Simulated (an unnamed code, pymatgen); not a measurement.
# From a powder pattern to the unit cell

The list is the powder pattern of one crystalline phase, taken with X-rays of λ = 0.7293 Å. It contains Sn, Sc and Al. Its calculated density is 3.68 g/cm³.

The pattern is calculated, not measured: kinematic powder X-ray diffraction, neutral independent atoms without anomalous dispersion, Lorentz-polarisation factor of an unpolarised beam without monochromator (pymatgen; no thermal factor). The library's third form-factor coefficient of Sn was corrected from 2.118 to 2.78. Listed are lines of intensity 1 or more between 1° and 40°.

| 2θ (°) | d (Å) | I |
| --- | --- | --- |
| 8.330 | 5.0206 | 10.0 |
| 11.791 | 3.5501 | 48.7 |
| 14.454 | 2.8986 | 100.0 |
| 16.705 | 2.5103 | 78.3 |
| 18.693 | 2.2453 | 6.8 |
| 20.496 | 2.0496 | 24.0 |
| 23.709 | 1.7750 | 57.0 |
| 25.171 | 1.6735 | 3.9 |
| 26.556 | 1.5876 | 11.6 |
| 27.878 | 1.5138 | 44.3 |
| 29.145 | 1.4493 | 19.9 |
| 30.363 | 1.3925 | 1.8 |
| 31.538 | 1.3418 | 13.9 |
| 33.779 | 1.2551 | 9.2 |
| 34.851 | 1.2177 | 2.4 |
| 35.895 | 1.1834 | 6.9 |
| 36.914 | 1.1518 | 17.2 |
| 37.909 | 1.1226 | 24.4 |
| 38.882 | 1.0956 | 1.8 |
| 39.835 | 1.0704 | 3.3 |

Q: What are the crystal system, the lattice parameters and the possible space groups?

Take 1/d² = (2 sin θ/λ)² for each line. The values are whole multiples N of one number, 0.039673 Å⁻², so the metric is cubic with N = h² + k² + l².

| 2θ (°) | 1/d² (Å⁻²) | N | hkl | a = d√N (Å) |
| --- | --- | --- | --- | --- |
| 8.330 | 0.03967 | 1 | 100 | 5.0207 |
| 11.791 | 0.07934 | 2 | 110 | 5.0206 |
| 14.454 | 0.11902 | 3 | 111 | 5.0206 |
| 16.705 | 0.15869 | 4 | 200 | 5.0206 |
| 18.693 | 0.19836 | 5 | 210 | 5.0207 |
| 20.496 | 0.23804 | 6 | 211 | 5.0206 |
| 23.709 | 0.31737 | 8 | 220 | 5.0207 |
| 25.171 | 0.35706 | 9 | 221, 300 | 5.0205 |
| 26.556 | 0.39672 | 10 | 310 | 5.0207 |
| 27.878 | 0.43640 | 11 | 311 | 5.0206 |
| 29.145 | 0.47609 | 12 | 222 | 5.0205 |
| 30.363 | 0.51576 | 13 | 320 | 5.0205 |
| 31.538 | 0.55541 | 14 | 321 | 5.0206 |
| 33.779 | 0.63478 | 16 | 400 | 5.0205 |
| 34.851 | 0.67444 | 17 | 410, 322 | 5.0206 |
| 35.895 | 0.71410 | 18 | 411, 330 | 5.0206 |
| 36.914 | 0.75379 | 19 | 331 | 5.0206 |
| 37.909 | 0.79346 | 20 | 420 | 5.0206 |
| 38.882 | 0.83312 | 21 | 421 | 5.0206 |
| 39.835 | 0.87278 | 22 | 332 | 5.0206 |

Cell: a = 5.0206 Å; volume 126.6 Å³.

In the true structure no condition holds for general hkl: the lattice is primitive. The space group sets no further condition on zones or rows. Absences alone leave P23, Pm-3, P432, P-43m and Pm-3m; intensities must choose among them.

The cell's mass is ρV/1.6605 = 281 u, which 1 × Sc3AlSn (280.56 u each) matches.

Structure used (Sc3AlSn, Pm-3m (no. 221)):

| site | atom | x | y | z |
| --- | --- | --- | --- | --- |
| 1a | Sn | 0 | 0 | 0 |
| 3c | Sc | 1/2 | 1/2 | 0 |
| 1b | Al | 1/2 | 1/2 | 1/2 |

A made-up structure: cell and coordinates come from a PBEsol relaxation of a made-up starting structure.

What the underlying runs cost (Sc3AlSn), all on 4 threads of Arm Neoverse V2, shared host:

| program | run | level | atoms | k-mesh | cutoff | wall time |
| --- | --- | --- | --- | --- | --- | --- |
| pymatgen | X-ray powder pattern | – | – | – | – | 1 s |
| unnamed code | cell relaxation | PBEsol | 5 | 6×6×6 | 420 eV | 5.8 s |

[A formula made up here can match a known compound.]
